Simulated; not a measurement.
# CdPbS3 (model cell, started as cubic perovskite with Pb in the octahedra): a soft mode frozen in

Wanted: the energy along a soft mode of CdPbS3 (model cell, started as cubic perovskite with Pb in the octahedra) and the structure at the end.

Program: an electronic-structure code. Level of theory: DFT r2SCAN, scalar-relativistic, plane waves, PAW; PAW set soft_1. Results are calculated unless marked as measured.

The structure was built from a prototype and need not be the compound's stable phase.

**1. The structure**

The structure is cubic, space group Pm-3m (No. 221). Conventional cell: a = 5.113 Å, b = 5.113 Å, c = 5.113 Å, α = 90.00°, β = 90.00°, γ = 90.00°. Cd has 12 S at 3.62 Å nearest. Pb has 6 S at 2.56 Å nearest. S has 2 Pb at 2.56 Å nearest. Farther neighbours and most contacts between anions are not listed.

**2. Phonons on a q mesh**

The cell comes from relaxations at this level that are not shown. Stability and thermal properties need the whole zone. Linear response on a 2×2×2 q mesh gives force constants as far as a supercell of that size would.

Input file input.yaml:

```yaml
crystal:
  lattice:
    - [5.1126616353, 0.0, 0.0]
    - [0.0, 5.1126616353, 0.0]
    - [0.0, 0.0, 5.1126616353]
  atoms:
    - { symbol: Cd, position: [0.0, 0.0, 0.0] }
    - { symbol: Pb, position: [0.5, 0.5, 0.5] }
    - { symbol: S, position: [0.5, 0.5, 0.0] }
    - { symbol: S, position: [0.5, 0.0, 0.5] }
    - { symbol: S, position: [0.0, 0.5, 0.5] }
kpoints:
  mp_grid: { grid: [8, 8, 8] }
hamiltonian:
  xc: r2scan
  pseudopotentials: { kind: paw, paw: { folder: soft_1 } }
scf:
  occupations: { method: methfessel_paxton, width: 0.2 }
output:
  eigenvalues: true
phonons:
  method: dfpt
  qmesh: [2, 2, 2]
  temperatures: { t_max: 1000, t_step: 50 }
  qpath:
    path:
      - [[0.0, 0.0, 0.0], [0.0, 0.5, 0.0], [0.5, 0.5, 0.0], [0.0, 0.0, 0.0], [0.5, 0.5, 0.5], [0.0, 0.5, 0.0]]
      - [[0.5, 0.5, 0.5], [0.5, 0.5, 0.0]]
    npoints: 10
```

Run with:

```console
$ dft run input.yaml --threads 4 --pin off --max-ram 16384MiB --backend cpu --events-out ev --progress --plain --runs-dir out
```

Numbers of over 12 decimals in the logs are rounded to 6 here.

What it wrote:

```text
Engine: dft, aarch64-unknown-linux-gnu
Pseudopotentials: kind: paw
Pseudopotential: Cd, paw, valence charge 20, recommended cutoff 500 eV (meta_gga), soft_1/Cd.paw
Pseudopotential: Pb, paw, valence charge 14, recommended cutoff 500 eV (meta_gga), soft_1/Pb.paw
Pseudopotential: S, paw, valence charge 6, recommended cutoff 500 eV (meta_gga), soft_1/S.paw
Functional definition: r2SCAN
  parameter k0 = 0.174
  parameter k1 = 0.065
  parameter a1 = 4.9479
  exchange = r2scan_x(k0 = k0, k1 = k1, a1 = a1)
  correlation = r2scan_c
Crystal: 5 atoms, lattice volume = 133.641 Å³
Basis set: ecut = 500 eV, 3407 PW (Γ), exchange–correlation on 200×200×200 points (125 copies of the dense FFT grid, shifted against one another)
Bands: 32, of which v1, the nominal top of the filled ones, is band 26 counted from 1 (25 counted from 0)
Symmetry: 48 space group operations
k-points: 170 of 512 (irreducible under 2 space group operations, time reversal used)
Non-local potential: Cd, projectors of the file, l = 0: 3, l = 1: 2, l = 2: 2, l = 3: 1
Non-local potential: Pb, projectors of the file, l = 0: 2, l = 1: 2, l = 2: 2, l = 3: 1
Non-local potential: S, projectors of the file, l = 0: 2, l = 1: 2, l = 2: 1
PAW form: soft (Blöchl's): semilocal exchange-correlation on the pseudo side does not see the compensation charge
PAW frozen core: Cd, regenerated for the run's functional (the file was generated under x = pbe(κ = 0.804, μ = 0.219515), c = pbe(β = 0.066725))
PAW frozen core: Pb, regenerated for the run's functional (the file was generated under x = pbe(κ = 0.804, μ = 0.219515), c = pbe(β = 0.066725))
PAW frozen core: S, regenerated for the run's functional (the file was generated under x = pbe(κ = 0.804, μ = 0.219515), c = pbe(β = 0.066725))
PAW one-centre angular grid: Cd, 590 points (default); XC on 160 Gauss nodes
PAW one-centre angular grid: Pb, 590 points (default); XC on 160 Gauss nodes
PAW one-centre angular grid: S, 302 points (default); XC on 160 Gauss nodes
Initial density: superposition of atomic densities (chi_scale 0.1, normalization cell, long waves kept (reshape's long-wave potential 0.05 eV rms))
Initial wavefunctions: pseudopotential atomic-orbital guess
Functional: x = r2scan, c = r2scan; τ floored in thin density (d = 2e-4 eV/Å³)
SCF iter   1: F=—  HF=-22907.274343 eV  |F-HF|=—  |Δ(HF+E_count)|=         —  Δρ=4.40e-2  dr2=3.33e0  dr2_τ=1.67e-2  ethr=3.10e-3  ⟨swp⟩=7.8  Hψ=25770  notcnv=0
preconditioner: auto → Kerker (q_TF=auto, 2.331 Å⁻¹)  [metal: Δε(μ)=0.055 eV  Ē_g=12.434 eV  σ=0.200 eV  W_gap=0.23  n_scr=26 (ndim 8)  ℏωp=21.3 eV  f_vac=0.008  D(μ)=4.05/eV (n_scr^D=26)]
SCF iter   2: F=—  HF=-22906.534260 eV  |F-HF|=—  |Δ(HF+E_count)|=   7.40e-1  S|Δr|=    0.00e0  Δρ=2.07e-2  dr2=8.65e-1  dr2_τ=3.09e-2  ethr=3.10e-3  ⟨swp⟩=2.9  Hψ=13404  notcnv=0  defer=143
SCF iter   3: F=—  HF=-22906.434226 eV  |F-HF|=—  |Δ(HF+E_count)|=   1.00e-1  S|Δr|=    0.00e0  Δρ=7.29e-3  dr2=1.20e-1  dr2_τ=1.23e-3  ethr=1.66e-3  ⟨swp⟩=2.6  Hψ=8755  notcnv=0  defer=133
SCF iter   4: F=—  HF=-22906.428859 eV  |F-HF|=—  |Δ(HF+E_count)|=   5.37e-3  S|Δr|=    0.00e0  Δρ=1.93e-3  dr2=7.17e-3  dr2_τ=2.69e-4  ethr=2.32e-4  ⟨swp⟩=2.1  Hψ=9496  notcnv=0  defer=129
SCF iter   5: F=—  HF=-22906.429358 eV  |F-HF|=—  |Δ(HF+E_count)|=   4.99e-4  S|Δr|=    0.00e0  Δρ=6.70e-4  dr2=1.21e-3  dr2_τ=7.88e-5  ethr=1.38e-5  ⟨swp⟩=2.1  Hψ=8559  notcnv=0  defer=129
SCF iter   6: F=—  HF=-22906.429446 eV  |F-HF|=—  |Δ(HF+E_count)|=   8.78e-5  S|Δr|=    0.00e0  Δρ=2.30e-4  dr2=1.22e-4  dr2_τ=3.61e-6  ethr=2.32e-6  ⟨swp⟩=2.3  Hψ=8478  notcnv=0  defer=129
SCF iter   7: F=—  HF=-22906.429479 eV  |F-HF|=—  |Δ(HF+E_count)|=   3.28e-5  S|Δr|=    0.00e0  Δρ=5.89e-5  dr2=4.89e-6  dr2_τ=3.67e-7  ethr=2.34e-7  ⟨swp⟩=2.0  Hψ=8039  notcnv=0  defer=129
SCF iter   8: F=—  HF=-22906.429496 eV  |F-HF|=—  |Δ(HF+E_count)|=   1.68e-5  S|Δr|=    0.00e0  Δρ=1.79e-5  dr2=7.53e-7  dr2_τ=4.12e-8  ethr=9.40e-9  ⟨swp⟩=2.3  Hψ=9838  notcnv=0  defer=129
SCF iter   9: F=—  HF=-22906.429496 eV  |F-HF|=—  |Δ(HF+E_count)|=   8.75e-8  S|Δr|=    0.00e0  Δρ=6.07e-6  dr2=6.65e-8  dr2_τ=1.15e-9  ethr=1.45e-9  ⟨swp⟩=2.0  Hψ=8991  notcnv=0  defer=129
SCF iter  10: F=—  HF=-22906.429496 eV  |F-HF|=—  |Δ(HF+E_count)|=   1.65e-8  S|Δr|=    0.00e0  Δρ=1.97e-6  dr2=6.21e-9  dr2_τ=2.60e-10  ethr=1.28e-10  ⟨swp⟩=2.0  Hψ=8987  notcnv=0  defer=129
SCF iter  11: F=—  HF=-22906.429496 eV  |F-HF|=—  |Δ(HF+E_count)|=  7.89e-10  S|Δr|=    0.00e0  Δρ=5.61e-7  dr2=4.15e-10  dr2_τ=1.49e-11  ethr=1.19e-11  ⟨swp⟩=2.7  Hψ=10434  notcnv=0  defer=129
SCF iter  12: F=—  HF=-22906.429496 eV  |F-HF|=—  |Δ(HF+E_count)|=  5.09e-11  S|Δr|=    0.00e0  Δρ=2.06e-7  dr2=7.35e-11  dr2_τ=3.99e-12  ethr=1.00e-12  ⟨swp⟩=2.2  Hψ=9347  notcnv=0  defer=129
SCF iter  13: F=-22906.429496 eV  HF=-22906.429496 eV  |F-HF|=3.64e-12  |Δ(HF+E_count)|=  1.09e-11  S|Δr|=    0.00e0  Δρ=6.01e-8  dr2=5.94e-12  dr2_τ=3.06e-13  ethr=1.00e-12  ⟨swp⟩=13.6  Hψ=35399  notcnv=0
SCF 1 converged in 13 iterations: F = -22906.429496 eV  dr2 = 5.94e-12
  greatest PAW one-centre occupation: 1.002 electrons in one spin orbital (limit 2), on the Cd atom at site 0 (counted from 0), in its partial waves of l = 0
Basis set: ecut = 500 eV, 3407 PW (Γ), exchange–correlation on 160×160×160 points (64 copies of the dense FFT grid, shifted against one another)
k-points: 35 of 512
Initial density: read from a saved state, or passed on in memory by an earlier SCF of this step, an earlier step, the calling program or the single point that the run made first
iter 1 solved again at ethr=2.31e-7 eV; its pass at ethr=3.10e-3 eV (dr2=1.20e-4 eV) is discarded
SCF iter   1: F=—  HF=-22906.429489 eV  |F-HF|=—  |Δ(HF+E_count)|=         —  Δρ=5.25e-7  dr2=2.87e-10  dr2_τ=5.15e-11  ethr=2.31e-7  ⟨swp⟩=4.0  Hψ=9044  notcnv=0
eigensolver tolerance schedule: the retry pair's looser diagonalisation over-reported the residual by 418275.59 of it (diagonalisation noise at an unbounded share of the residual, at the tolerance the schedule requests for it); recorded, not acted on — ethr = c·dr2/N_el stays at c = 1.0e-1
preconditioner: auto → Kerker (q_TF=auto, 2.331 Å⁻¹)  [metal: Δε(μ)=0.087 eV  Ē_g=12.526 eV  σ=0.200 eV  W_gap=0.35  n_scr=26 (ndim 8)  ℏωp=21.3 eV  f_vac=0.008  D(μ)=3.39/eV (n_scr^D=26)]
SCF iter   2: F=—  HF=-22906.429491 eV  |F-HF|=—  |Δ(HF+E_count)|=   2.02e-6  S|Δr|=    0.00e0  Δρ=2.40e-7  dr2=5.62e-11  dr2_τ=3.10e-11  ethr=1.00e-12  ⟨swp⟩=5.1  Hψ=3960  notcnv=0
SCF iter   3: F=—  HF=-22906.429491 eV  |F-HF|=—  |Δ(HF+E_count)|=    0.00e0  S|Δr|=    0.00e0  Δρ=1.65e-7  dr2=2.58e-11  dr2_τ=5.67e-12  ethr=1.00e-12  ⟨swp⟩=1.0  Hψ=1120  notcnv=0
SCF iter   4: F=-22906.429491 eV  HF=-22906.429491 eV  |F-HF|=0.00e0  |Δ(HF+E_count)|=  3.64e-12  S|Δr|=    0.00e0  Δρ=5.27e-8  dr2=3.04e-12  dr2_τ=4.14e-13  ethr=1.00e-12  ⟨swp⟩=5.1  Hψ=4068  notcnv=0
SCF 2 converged in 4 iterations: F = -22906.429491 eV  dr2 = 3.04e-12
phonons: the bands overlap, so this run is a metal and interpolates without the dipole-dipole term. If the crystal is really an insulator or semiconductor, its LO-TO splitting is missing
DFPT response loops at Γ: preconditioner auto → Kerker (q_TF=auto, 2.331 Å⁻¹) (partly filled bands, converged f_vac=0.008); β = 1.00, the filter's whole step (`scf.mixing.beta` (0.50) is not read by the response loops under this deck's `scf.mixing.preconditioner`; to damp them name `kerker` or `kerker_dos`, under which they read `scf.mixing.beta`, and type it under 1.00, their step now; both keys bind the ground state too); Broyden in place of MSR1
NSCF: frozen V_eff on 35 k-points
WARN: eigensolver did not converge (k=16): 1 band(s) unlocked after 2 eigensolves, warm-restarted (20 sweeps on the last) at ethr=1.97e-12 eV (storage-precision floor; scheduled 1.00e-12 eV) (lowest unlocked band 31, counted from 0; max residual 3.74e-5 eV among the unlocked bands, 3.74e-5 eV over every band; other slots of this pass that fall short are told together in one closing line; warning suppressed until the next SCF loop or pass starts)
NSCF: frozen V_eff on 250 k-points
DFPT response loops at q = (0, 0, -0.5) (fractional): mixed as the last ones told, above
NSCF: frozen V_eff on 250 k-points
DFPT response loops at q = (0, -0.5, -0.5) (fractional): mixed as the last ones told, above
NSCF: frozen V_eff on 250 k-points
DFPT response loops at q = (-0.5, -0.5, -0.5) (fractional): mixed as the last ones told, above
SCF converged after 13 iterations
Stability not checked: this state was not tested for a lower state beside it, because cold or Methfessel-Paxton smearing, or corrected tetrahedra, fill the levels in a way that the test cannot read (fill_not_monotonic; see scf.lower_state_search)
Free energy (F): -22906.429496 eV
Harris-Foulkes:  -22906.429496 eV  (|F-HF|=3.64e-12)
Internal energy: -22906.435358 eV  (E = F + TS)
E sigma→0 (E₀):  -22906.430961 eV
Entropy (-TS):   0.005862 eV (1.172 meV/atom)
Fermi energy:    5.711209 eV
--- Per-component energies (eV) ---
  E_band       = -683.036858
  E_kinetic    = 1046.319480
  E_local      = -5660.618806  (includes V_loc(G=0)·N_el)
  E_nonlocal   = 536.563239
  E_hartree    = 2442.203779
  E_xc         = -585.414136
  E_vxc        = -623.097440  (∫ρ·V_xc dr)
  E_paw        = -16404.344188  (= ΣΔE_a)
  E_vpaw       = -904.499707  (= ΣTr[D̂ρ^β])
  E_aug_tail   = 0.000009  (compensation charges beyond the density's cutoff)
  E_vtau       = 37.888750  (kinetic-family band-sum trace: ∫τ·v_τ [+ j·A + Jᵃ·Aᵃ] dr)
  E_ewald      = -4281.215972
  E_core_change = 0.071237  (= ΣΔE_core)
  E_smearing   = 0.005862  (= −TS)
  E_closure    = 0.000000  (closes the sum)
  Σ components = -22906.429496   (vs F -22906.429496, Δ=0.00e0)
--- Band table (eV; the first three rows and the last of 170) ---
  k-point 0: bands = [... 22 lower, 4.8863, 4.8863, 4.9282, 4.9282, 4.9282, 4.9473, 12.6068, 12.6068, ... 2 higher]
  k-point 1: bands = [... 22 lower, 4.8268, 4.8268, 4.8865, 4.9296, 4.9296, 5.7354, 11.7528, 12.1958, ... 2 higher]
  k-point 2: bands = [... 22 lower, 4.6436, 4.6436, 4.7898, 4.9706, 4.9706, 6.5877, 10.7716, 11.7754, ... 2 higher]
  k-point 169: bands = [... 22 lower, 5.3421, 5.3421, 5.9945, 5.9945, 5.9945, 9.5207, 9.5207, 9.5207, ... 2 higher]
--- Phonons (Γ-DFPT): 4 representative perturbations + reference, on 170 of 512 k-points (Σ response iterations 32) ---
  k mesh reduced under 2 symmetry operations, with k and −k counted as one. Each operation leaves every solved perturbation unchanged. A smaller set is not considered because the functional reads the kinetic-energy density
  ASR residual: 7.081e-4 → 0.000e0 eV/Å²; symmetrization residual: 2.630e-5 eV/Å²
  ASR residual per site (eV/Å²): 1.86e-5 5.76e-5 7.08e-4 7.08e-4 7.08e-4
  Γ frequencies (cm⁻¹): -192.13 -192.13 -192.13 -131.72 -131.72 -131.72 -8.89 -8.89 -8.89 0.00 0.00 0.00 343.61 343.61 343.61
--- Phonons (arbitrary-q DFPT): 4 irreducible q on the 2×2×2 mesh ---
  q = [0.0000, 0.0000, 0.0000] (star 1, of the zone-centre solve; hermiticity 4.21e-6, symmetrization 1.83e-7): -192.13 -192.13 -192.13 -131.72 -131.72 -131.72 -8.89 -8.89 -8.89 0.00 0.00 0.00 343.61 343.61 343.61
  q = [0.0000, 0.0000, -0.5000] (star 3, 9 solved perturbations in 975 linear systems a pass and spin channel, the states on 125 of 512 k-point pairs; hermiticity 4.92e-6, symmetrization 2.19e-12): -201.78 -157.48 -141.33 -141.33 -134.66 -134.66 -60.24 -46.82 -46.82 27.55 27.55 125.42 303.66 345.57 345.57
  q = [0.0000, -0.5000, -0.5000] (star 3, 9 solved perturbations in 975 linear systems a pass and spin channel, the states on 125 of 512 k-point pairs; hermiticity 5.62e-6, symmetrization 2.42e-12): -192.15 -168.09 -168.09 -127.11 -127.11 -80.58 -68.63 -40.96 -40.96 40.53 125.10 125.10 286.51 328.39 346.03
  q = [-0.5000, -0.5000, -0.5000] (star 1, 4 solved perturbations in 350 linear systems a pass and spin channel, the states on 125 of 512 k-point pairs; hermiticity 2.95e-6, symmetrization 7.35e-12): -194.96 -194.96 -194.96 -113.94 -113.94 -113.94 79.16 79.16 79.16 126.57 126.57 126.57 287.07 287.07 360.59
  sum rule: each row above includes the acoustic sum rule's correction from the zone centre's row sums; it moved no ω² by more than (2.45 cm⁻¹)²
  mesh force constants: q→R imaginary residual 4.49e-18; ASR residual 7.081e-4 → 0.000e0 eV/Å²; symmetrization residual 1.954e-14 eV/Å²
  interpolated dispersion: 62 rows × 15 modes
  density of states and harmonic sums: on the 12×12×12 q-mesh, interpolated from the force constants of a 2×2×2 supercell (no non-analytic term)
  largest difference from the sums on the solved wave vectors: F 1.38e-1 eV, S 1.89e-4 and C_V 5.22e-5 eV/K
  zero-point energy: 0.077723 eV/cell   skipped modes (ω ≤ 0): 700, of them read as no rigid motion or as one in doubt: 697 (8.405e0 modes/cell left out, lowest -201.78 cm⁻¹)   left out of the sums: 5.60e-1 of the cell's modes: C_V's classical limit lies that fraction below 3 k_B per atom; for a crystal, a wire or a layer, F and S can be off by more, and a phonons.interpolated_qmesh denser along its periods is the remedy for the sampling
```

Elapsed: 34 min, on 4 threads of Arm Neoverse V1, shared host; peak memory 4.1 GiB; 2.2 h of CPU time.

The column dr2 measures how far the density is from self-consistency, as an energy; F and HF (Harris–Foulkes) agree once it is small.

Numbers from this step:

```
volume per atom                                         : 26.73 Å³
gap on the k-mesh                                       : 0 eV
sum-rule residual before enforcement                    : 7.08e-4 eV/Å²
lowest frequency on the path                            : -201.8 cm⁻¹
point group                                             : m-3m
highest frequency on the path or at a solved wavevector : 360.6 cm⁻¹
highest optical mode at the zone centre (no LO-TO term) : 343.6 cm⁻¹
lowest optical zone-centre mode                         : -192.1 cm⁻¹
lowest mode on the q mesh (acoustic modes at Γ apart)   : -201.8 cm⁻¹
```

Frequencies (cm⁻¹) solved at each irreducible wavevector; negative means imaginary. Frequencies by wavevector, by row:

```csv
q in reciprocal lattice units,star,mode 1,mode 2,mode 3,mode 4,mode 13,mode 14,mode 15
0 0 0,1,-192.1,-192.1,-192.1,-131.7,343.6,343.6,343.6
0 0 -0.5,3,-201.8,-157.5,-141.3,-141.3,303.7,345.6,345.6
0 -0.5 -0.5,3,-192.2,-168.1,-168.1,-127.1,286.5,328.4,346
-0.5 -0.5 -0.5,1,-195,-195,-195,-113.9,287.1,287.1,360.6
```

Interpolated from a 2×2×2 q mesh. Phonon branches along the path, in cm⁻¹:

```csv
point,branch 1,branch 2,branch 3,branch 4,branch 12,branch 13,branch 14,branch 15
Γ,-192,-192,-192,-132,0,344,344,344
halfway,-197,-173,-173,-143,84,325,345,345
X,-202,-158,-141,-141,125,304,346,346
halfway,-194,-170,-153,-135,125,299,335,346
M,-192,-168,-168,-127,125,286,328,346
halfway,-191,-172,-159,-155,88,318,336,345
Γ,-192,-192,-192,-132,0,344,344,344
halfway,-188,-171,-171,-139,91,318,318,349
R,-195,-195,-195,-114,127,287,287,361
halfway,-192,-180,-170,-129,126,297,318,351
X,-202,-158,-141,-141,125,304,346,346
jump to R,-195,-195,-195,-114,127,287,287,361
halfway,-194,-184,-184,-119,126,287,308,355
M,-192,-168,-168,-127,125,286,328,346
```

Symmetry leaves 4 wavevectors to solve. The lowest mode among them, the acoustic zeros apart, lies at q = (0, 0, -0.5) and is imaginary, 201.8i cm⁻¹, so the energy falls along it.

**3. The mode frozen in, largest atomic shift 0 Å**

The mode followed lies at q = (-0.5, -0.5, -0.5) with frequency 195.0i cm⁻¹ and is 3-fold degenerate, one of the unstable modes though not the softest. At small amplitude the distorted cell has space group no. 167 by a symmetry search on the positions. The undistorted cell that holds it gives the zero of energy on the same k mesh.

System of this step: CdPbS3 (model cell, started as cubic perovskite with Pb in the octahedra). The structure is cubic, space group Pm-3m (No. 221). Conventional cell: a = 5.113 Å, b = 5.113 Å, c = 5.113 Å, α = 90.00°, β = 90.00°, γ = 90.00°. Nearest to Cd lie 12 S at 3.62 Å. Nearest to Pb lie 6 S at 2.56 Å. Nearest to S lie 2 Pb at 2.56 Å. Farther neighbours and most contacts between anions are not listed.

input.yaml, the sections that differ from step 2:

```yaml
crystal:
  lattice:
    - [5.1126616353, 5.1126616353, 0.0]
    - [5.1126616353, 0.0, 5.1126616353]
    - [5.1126616353, 0.0, -5.1126616353]
  atoms:
    - { symbol: Cd, position: [0.0, 0.0, 0.0] }
    - { symbol: Cd, position: [0.0, 0.5, 0.5] }
    - { symbol: Pb, position: [0.5, 0.25, 0.75] }
    - { symbol: Pb, position: [0.5, 0.75, 0.25] }
    - { symbol: S, position: [0.5, 0.5, 0.5] }
    - { symbol: S, position: [0.5, 0.0, 0.0] }
    - { symbol: S, position: [0.0, 0.0, 0.5] }
    - { symbol: S, position: [0.0, 0.5, 0.0] }
    - { symbol: S, position: [0.5, 0.0, 0.5] }
    - { symbol: S, position: [0.5, 0.5, 0.0] }
output:
  forces: true
  stress: true
  eigenvalues: true
# kpoints, hamiltonian, scf: as in step 2
# phonons: removed
```

What it wrote:

```text
[...]
Crystal: 10 atoms, lattice volume = 267.283 Å³
Basis set: ecut = 500 eV, 6855 PW (Γ), exchange–correlation on 216×216×216 points (64 copies of the dense FFT grid, shifted against one another)
Bands: 63, of which v1, the nominal top of the filled ones, is band 52 counted from 1 (51 counted from 0)
Symmetry: 96 space group operations
[...]
k-points: 29 of 512
[...]
k-point 0: bands = [... 48 lower, 4.9190, 4.9521, 5.3396, 5.3396, 5.9842, 5.9842, 5.9842, 9.5237, ... 7 higher]
  k-point 1: bands = [... 48 lower, 4.9932, 5.0923, 5.0923, 5.5972, 5.9008, 5.9008, 5.9344, 8.9037, ... 7 higher]
  k-point 2: bands = [... 48 lower, 5.0360, 5.0509, 5.4583, 5.7530, 5.7530, 5.7978, 6.2469, 7.9168, ... 7 higher]
  k-point 28: bands = [... 48 lower, 4.8358, 4.8358, 5.4630, 5.4630, 6.6267, 6.6267, 7.4892, 7.4892, ... 7 higher]
[key lines of the parts left out:]
SCF converged after 10 iterations
Free energy (F): -45812.864234 eV
Fermi energy:    5.683387 eV
P = ⅓ Tr σ = 0.0895 GPa (0.895 kbar)
```

Run time: 23 s. Hardware: 4 threads; peak memory 1.6 GiB.

Numbers from this step:

| Property | Result |
| --- | --- |
| pressure | 0.08948 GPa |
| energy from the undistorted cell | 0 meV/atom |

The run ends at a pressure of 0.09 GPa.

(Part 1 of 3 ends here.)

[Logs are printed without paths, hosts, clocks, repeated set-up lines and the standing remarks that a program may print on its own settings, such as how far it seeks lower states.]

[Hosts, paths, dates, database ids (printed as entryN), source tags and the programs' standing remarks are cut or masked in the printed files.]
